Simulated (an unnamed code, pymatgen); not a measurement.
# What does NbRhC₂ look like in a diffractometer?

Space group R-3m (no. 166), a = 3.2254 Å, c = 13.6724 Å.

```csv
site,atom,x,y,z
3b,Rh,2/3,1/3,5/6
3a,Nb,0,0,0
6c,C,1/3,2/3,0.9123
```

The structure is made up (other elements in a known structure type) and was relaxed with DFT (PBEsol) in that symmetry; it need not be stable.

Give the powder pattern for neutrons of λ = 1.5402 Å, 2θ from 0° to 90° (all lines; no thermal factor).

```tsv
2θ (°)	d (Å)	I	hkl
19.457	4.5575	0.0	003
32.687	2.7367	0.5	101
34.654	2.5857	0.0	012
39.504	2.2787	0.0	006
41.716	2.1629	100.0	104
46.421	1.9540	1.1	015
57.048	1.6127	59.5	110
57.516	1.6007	0.2	107
60.919	1.5192	0.5	009
63.775	1.4578	49.1	018
67.321	1.3894	0.2	021
68.498	1.3684	0.0	202
71.608	1.3164	0.0	116
73.119	1.2929	41.6	024
76.509	1.2438	0.5	205
77.674	1.2280	0.0	1 0 10
85.049	1.1394	11.2	0 0 12
85.354	1.1361	0.1	027
85.398	1.1356	0.4	0 1 11
88.282	1.1058	2.0	119
```

The strongest lines are 104 at 41.72°, 110 at 57.05° and 018 at 63.77°. Calculated with pymatgen: kinematic powder neutron diffraction, constant wavelength, bound coherent scattering lengths of natural elements, Lorentz factor 1/(sin² θ cos θ), nuclear scattering alone. In this Laue class inequivalent planes fall at the same angle; a line is named by one strong member, which may differ between radiations.

Intensity goes as |F|² × multiplicity × Lorentz factor, with F = Σ b exp(−B s²) × Σ exp 2πi(hx + ky + lz) over the elements, s = sin θ/λ (b in fm):

| hkl | s (Å⁻¹) | Rh: b·T × phase sum | Nb: b·T × phase sum | C: b·T × phase sum | abs F | m | L | I |
| --- | --- | --- | --- | --- | --- | --- | --- | --- |
| 104 | 0.231 | 5.88 × (3.00) | 7.05 × (3.00) | 6.65 × (5.96) | 78.4 | 6 | 8.4 | 100.0 |
| 202 | 0.365 | 5.88 × (3.00) | 7.05 × (3.00) | 6.65 × (-5.99) | 1.0 | 6 | 3.8 | 0.0 |
| 021 | 0.360 | 5.88 × (-3.00) | 7.05 × (3.00) | 6.65 × (0.17) | 4.6 | 6 | 3.9 | 0.2 |

For 104, |F| is 100 % of what all atoms in phase would give; for 202 it is 1 %.

Measured cost of the runs behind these results (NbRhC2), all on 4 threads of AMD EPYC 7B13 (Zen 3), shared host:

| program | run | level | atoms | k-mesh | cutoff | wall time |
| --- | --- | --- | --- | --- | --- | --- |
| pymatgen | neutron powder pattern | – | – | – | – | 1.4 s |
| unnamed code | cell relaxation | PBEsol | 4 | 10×10×10 | 420 eV | 11 s |

[Logs are printed without paths, hosts, clocks, repeated set-up lines and the standing remarks that a program may print on its own settings, such as how far it seeks lower states.]

[A formula made up here can match a known compound.]
